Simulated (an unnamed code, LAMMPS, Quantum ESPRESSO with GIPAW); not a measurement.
# P6Ca3O18: from melt to NMR spectrum, part 2 of 3

LAMMPS, the unnamed code and Quantum ESPRESSO with GIPAW; PBEsol.

So far: Making the glass; DFT relaxation.

**3. Field gradients**

Nuclei with spin above ½ feel the field gradient, which sets the width and offset of their lines. It is a ground-state property, so one SCF run gives it.

This step: DFT, PBEsol, plane waves, PAW, scalar-relativistic, field gradients; PAW set soft_1, on the relaxed atoms.

File input.yaml:

```yaml
crystal:
  lattice:
    - [7.11957946, 0.31429848, -0.10467244]
    - [0.31429848, 7.02162834, 0.2213177]
    - [-0.10467244, 0.2213177, 7.29157801]
  atoms:
    - { symbol: P, position: [0.5831604, 0.4125149, 0.62110275] }
    - { symbol: P, position: [0.62271685, 0.88014031, 0.12592867] }
[... 19 atom lines left out ...]
    - { symbol: O, position: [0.84736956, 0.39097604, 0.16504564] }
    - { symbol: O, position: [0.69490658, 0.76677426, 0.33264699] }
    - { symbol: O, position: [0.98459138, 0.40535936, 0.85988023] }
    - { symbol: O, position: [0.12950479, 0.18549376, 0.62264871] }
    - { symbol: O, position: [0.79049203, 0.30298035, 0.59612157] }
    - { symbol: O, position: [0.54230869, 0.07974848, 0.17129191] }
  symmetry: { detect: false }
kpoints:
  mp_grid: { grid: [2, 2, 2] }
scf:
  occupations: { method: fixed }
hamiltonian:
  xc: pbesol
  pseudopotentials:
    kind: paw
    frozen_core: stored
    paw: { folder: soft_1 }
    xc_functional: pbe
output:
  forces: true
  stress: true
  efg: { quadrupole_moments_barn: { Ca: -0.0408, O: -0.02558 } }
  write_density: true
  write_potential: true
  elf: true
  volumetric_format: npy
```

The run is started by

```
$ dft run input.yaml --threads 4 --pin off --max-ram 14336MiB --backend cpu --events-out ev --progress --plain --runs-dir out
```

What it wrote:

```text
[... set-up, SCF cycles and energies left out ...]
--- PAW observables at the nuclei: V_zz in 10²¹ V/m², potentials from the cell's mean, atoms counted from 1 ---
  atom   1  P  V_zz =    -8.512829   η = 0.5526   by run symmetry: not_imposed
            electrostatic potential = -1487.480780 V   contact ρ = none
  atom   2  P  V_zz =    +8.981401   η = 0.3036   by run symmetry: not_imposed
            electrostatic potential = -1488.495926 V   contact ρ = none
  atom   3  P  V_zz =    -5.546694   η = 0.2142   by run symmetry: not_imposed
            electrostatic potential = -1486.831053 V   contact ρ = none
  atom   4  P  V_zz =    +8.452585   η = 0.3376   by run symmetry: not_imposed
            electrostatic potential = -1488.296618 V   contact ρ = none
  atom   5  P  V_zz =    -5.668981   η = 0.2330   by run symmetry: not_imposed
            electrostatic potential = -1487.097782 V   contact ρ = none
  atom   6  P  V_zz =    -8.479064   η = 0.5681   by run symmetry: not_imposed
            electrostatic potential = -1487.471545 V   contact ρ = none
  atom   7  Ca V_zz =    +3.463011   η = 0.4848   by run symmetry: not_imposed   C_q = -3.4164 MHz
            electrostatic potential = -2212.765447 V   contact ρ = none
  atom   8  Ca V_zz =    -2.081231   η = 0.8308   by run symmetry: not_imposed   C_q = +2.0532 MHz
            electrostatic potential = -2212.670656 V   contact ρ = none
  atom   9  Ca V_zz =    -2.694008   η = 0.3514   by run symmetry: not_imposed   C_q = +2.6577 MHz
            electrostatic potential = -2212.584177 V   contact ρ = none
  atom  10  O  V_zz =   +14.119200   η = 0.2620   by run symmetry: not_imposed   C_q = -8.7330 MHz
            electrostatic potential = -617.403975 V   contact ρ = none
  atom  11  O  V_zz =    +9.093769   η = 0.1693   by run symmetry: not_imposed   C_q = -5.6247 MHz
            electrostatic potential = -619.222699 V   contact ρ = none
  atom  12  O  V_zz =    +8.932907   η = 0.5229   by run symmetry: not_imposed   C_q = -5.5252 MHz
            electrostatic potential = -619.624005 V   contact ρ = none
  atom  13  O  V_zz =   +13.600533   η = 0.4320   by run symmetry: not_imposed   C_q = -8.4122 MHz
            electrostatic potential = -617.636589 V   contact ρ = none
  atom  14  O  V_zz =    +7.992294   η = 0.1584   by run symmetry: not_imposed   C_q = -4.9434 MHz
            electrostatic potential = -619.491576 V   contact ρ = none
  atom  15  O  V_zz =    +8.526399   η = 0.0887   by run symmetry: not_imposed   C_q = -5.2738 MHz
            electrostatic potential = -619.715953 V   contact ρ = none
  atom  16  O  V_zz =    +9.098172   η = 0.1614   by run symmetry: not_imposed   C_q = -5.6274 MHz
            electrostatic potential = -619.183537 V   contact ρ = none
  atom  17  O  V_zz =    +8.768844   η = 0.1905   by run symmetry: not_imposed   C_q = -5.4237 MHz
            electrostatic potential = -619.878461 V   contact ρ = none
  atom  18  O  V_zz =    +8.320291   η = 0.0901   by run symmetry: not_imposed   C_q = -5.1463 MHz
            electrostatic potential = -619.688961 V   contact ρ = none
  atom  19  O  V_zz =    +8.868184   η = 0.1606   by run symmetry: not_imposed   C_q = -5.4852 MHz
            electrostatic potential = -620.231103 V   contact ρ = none
  atom  20  O  V_zz =    +8.262409   η = 0.3004   by run symmetry: not_imposed   C_q = -5.1105 MHz
            electrostatic potential = -619.602743 V   contact ρ = none
  atom  21  O  V_zz =   +14.369385   η = 0.2193   by run symmetry: not_imposed   C_q = -8.8878 MHz
            electrostatic potential = -617.536171 V   contact ρ = none
  atom  22  O  V_zz =    +8.517941   η = 0.1628   by run symmetry: not_imposed   C_q = -5.2685 MHz
            electrostatic potential = -620.117296 V   contact ρ = none
  atom  23  O  V_zz =   +12.752553   η = 0.3751   by run symmetry: not_imposed   C_q = -7.8877 MHz
            electrostatic potential = -618.057327 V   contact ρ = none
  atom  24  O  V_zz =   +14.220962   η = 0.2378   by run symmetry: not_imposed   C_q = -8.7960 MHz
            electrostatic potential = -617.663628 V   contact ρ = none
  atom  25  O  V_zz =    +7.950021   η = 0.1910   by run symmetry: not_imposed   C_q = -4.9173 MHz
            electrostatic potential = -619.301957 V   contact ρ = none
  atom  26  O  V_zz =   +13.707101   η = 0.4002   by run symmetry: not_imposed   C_q = -8.4781 MHz
            electrostatic potential = -617.587030 V   contact ρ = none
  atom  27  O  V_zz =    +9.436131   η = 0.2376   by run symmetry: not_imposed   C_q = -5.8365 MHz
            electrostatic potential = -619.742295 V   contact ρ = none
--- Band table (eV; the first three rows and the last of 8) ---
[...]
```

It took 11 s on 4 threads of Arm Neoverse V1, shared host; peak memory 1.1 GiB.

The largest coupling is 8.9 MHz, on O21 (bridging P-O-P).

**4. Ground state in pw.x**

gipaw.x reads the ground state of pw.x, so the SCF is repeated there with files that carry the core reconstruction and a tight threshold.

A patched development version of Quantum ESPRESSO. The PAW files were made with ld1.x from the pslibrary 1.0.0 recipes, with GIPAW reconstruction switched on.

File scf.in:

```
&control
  calculation = 'scf'
  prefix = 'x'
  outdir = './tmp/'
  pseudo_dir = './'
/
&system
  ibrav = 0
  nat = 27
  ntyp = 3
  ecutwfc = 50
  ecutrho = 330
  nbnd = 84
  nosym = .true.
/
&electrons
  conv_thr = 1.0d-09
  mixing_beta = 0.7
  electron_maxstep = 100
/
ATOMIC_SPECIES
  P 30.974 P.pbesol-n-kjpaw_psl.1.0.0-gipaw.UPF
  Ca 40.078 Ca.pbesol-spn-kjpaw_psl.1.0.0-gipaw.UPF
  O 15.999 O.pbesol-n-kjpaw_psl.1.0.0-gipaw.UPF
CELL_PARAMETERS angstrom
  7.11957946 0.31429848 -0.10467244
  0.31429848 7.02162834 0.22131770
  -0.10467244 0.22131770 7.29157801
ATOMIC_POSITIONS crystal
  P 0.58316040 0.41251490 0.62110275
  P 0.62271685 0.88014031 0.12592867
  P 0.99389809 0.34780878 0.65973825
  P 0.03401039 0.34155587 0.08187604
  P 0.67501234 0.81980277 0.53445800
  P 0.08351350 0.75049156 0.57860817
  Ca 0.30670396 0.12238524 0.38308696
  Ca 0.53380229 0.41853891 0.10320740
  Ca 0.12675905 0.80782366 0.05886793
  O 0.02900053 0.53611250 0.53936716
  O 0.47609161 0.39698237 0.44329702
  O 0.11253374 0.13266076 0.10471330
  O 0.87754266 0.86126342 0.60537075
  O 0.53535651 0.97800599 0.57334762
  O 0.50790784 0.35134859 0.80046323
  O 0.16097902 0.82682414 0.40206273
  O 0.46839346 0.75454344 0.07138053
  O 0.18864517 0.75017483 0.75650230
  O 0.80115984 0.86357465 0.02161420
  O 0.19016393 0.46845935 0.13034998
  O 0.63865780 0.62802271 0.64564097
  O 0.84736956 0.39097604 0.16504564
  O 0.69490658 0.76677426 0.33264699
  O 0.98459138 0.40535936 0.85988023
  O 0.12950479 0.18549376 0.62264871
  O 0.79049203 0.30298035 0.59612157
  O 0.54230869 0.07974848 0.17129191
K_POINTS automatic
  2 2 2 1 1 1
```

The run is started by

```
$ mpirun -np 4 pw.x -nk 2 -in scf.in > scf.out
```

What it wrote:

```text
bravais-lattice index     =            0
     lattice parameter (alat)  =      13.4686  a.u.
     unit-cell volume          =    2452.0280 (a.u.)^3
     number of atoms/cell      =           27
     number of atomic types    =            3
     number of electrons       =       168.00
     number of Kohn-Sham states=           84
     kinetic-energy cutoff     =      50.0000  Ry
     charge density cutoff     =     330.0000  Ry
     scf convergence threshold =      1.0E-09
     mixing beta               =       0.7000
     number of iterations used =            8  plain     mixing
     Exchange-correlation= SLA-PW-PSX-PSC
                           (   1   4  10   8   0   0   0)
[...]
P                 5.00    30.97400     P ( 1.00)
     Ca               10.00    40.07800     Ca( 1.00)
     O                 6.00    15.99900     O ( 1.00)

     No symmetry found
[...]
number of k points=     4
[...]
Dense  grid:   248197 G-vectors     FFT dimensions: (  80,  80,  80)

     Smooth grid:   117133 G-vectors     FFT dimensions: (  64,  60,  64)

     Check: negative core charge=   -0.000004

     Initial potential from superposition of free atoms

     starting charge     167.9852, renormalised to     168.0000
     Starting wfcs are  120 randomized atomic wfcs

     Self-consistent Calculation

     iteration #  1     ecut=    50.00 Ry     beta= 0.70
     Davidson diagonalization with overlap
     ethr =  1.00E-02,  avg # of iterations =  2.0

     total energy              =   -1457.55912628 Ry
     estimated scf accuracy    <       9.48635434 Ry

     iteration #  2     ecut=    50.00 Ry     beta= 0.70
     Davidson diagonalization with overlap
     ethr =  5.65E-03,  avg # of iterations =  8.2

     total energy              =   -1463.06942443 Ry
     estimated scf accuracy    <       8.20068024 Ry

     iteration #  3     ecut=    50.00 Ry     beta= 0.70
     Davidson diagonalization with overlap
     ethr =  4.88E-03,  avg # of iterations =  2.0

     total energy              =   -1462.81257945 Ry
     estimated scf accuracy    <       2.23962194 Ry

     iteration #  4     ecut=    50.00 Ry     beta= 0.70
     Davidson diagonalization with overlap
     ethr =  1.33E-03,  avg # of iterations =  6.0

     total energy              =   -1464.67293724 Ry
     estimated scf accuracy    <       0.73112748 Ry

     iteration #  5     ecut=    50.00 Ry     beta= 0.70
     Davidson diagonalization with overlap
     ethr =  4.35E-04,  avg # of iterations =  2.0

     total energy              =   -1464.55180784 Ry
     estimated scf accuracy    <       0.36613940 Ry

     iteration #  6     ecut=    50.00 Ry     beta= 0.70
     Davidson diagonalization with overlap
     ethr =  2.18E-04,  avg # of iterations = 13.0

     total energy              =   -1464.81675178 Ry
     estimated scf accuracy    <       6.31923524 Ry

[...]
total energy              =   -1464.71240949 Ry
[...]
iteration # 32     ecut=    50.00 Ry     beta= 0.70
     Davidson diagonalization with overlap
     ethr =  1.92E-11,  avg # of iterations =  5.0

     total energy              =   -1464.71240949 Ry
     estimated scf accuracy    <       0.00000002 Ry

     iteration # 33     ecut=    50.00 Ry     beta= 0.70
     Davidson diagonalization with overlap
     ethr =  1.06E-11,  avg # of iterations =  5.0

     total energy              =   -1464.71240949 Ry
     estimated scf accuracy    <          6.0E-09 Ry

     iteration # 34     ecut=    50.00 Ry     beta= 0.70
     Davidson diagonalization with overlap
     ethr =  3.58E-12,  avg # of iterations =  5.0

     End of self-consistent calculation
     [one-electron energies left out]

!    total energy              =   -1464.71240949 Ry
     total all-electron energy =    -10878.357925 Ry
     estimated scf accuracy    <          9.0E-10 Ry

     The total energy is the sum of the following terms:
     one-electron contribution =    -404.30815787 Ry
     hartree contribution      =     289.41983931 Ry
     xc contribution           =    -197.48725148 Ry
     ewald contribution        =    -567.15922649 Ry
     one-center paw contrib.   =    -585.17761296 Ry

     convergence has been achieved in  34 iterations
[...]
JOB DONE.
```

(Continued in part 3 of 3.)

[Banner, clock, file and message-heading lines were taken out of the pw.x and gipaw.x logs.]

[Logs are printed without paths, hosts, clocks, repeated set-up lines and the standing remarks that a program may print on its own settings, such as how far it seeks lower states.]

[Hosts, paths, dates, database ids (printed as entryN), source tags and the programs' standing remarks are cut or masked in the printed files.]

[Where a shifted k mesh is named, it is that of the shielding runs; field gradients and relaxations by the unnamed code can have run on the unshifted mesh.]

[This study's Quantum ESPRESSO runs used a patched development version (8.0dev).]
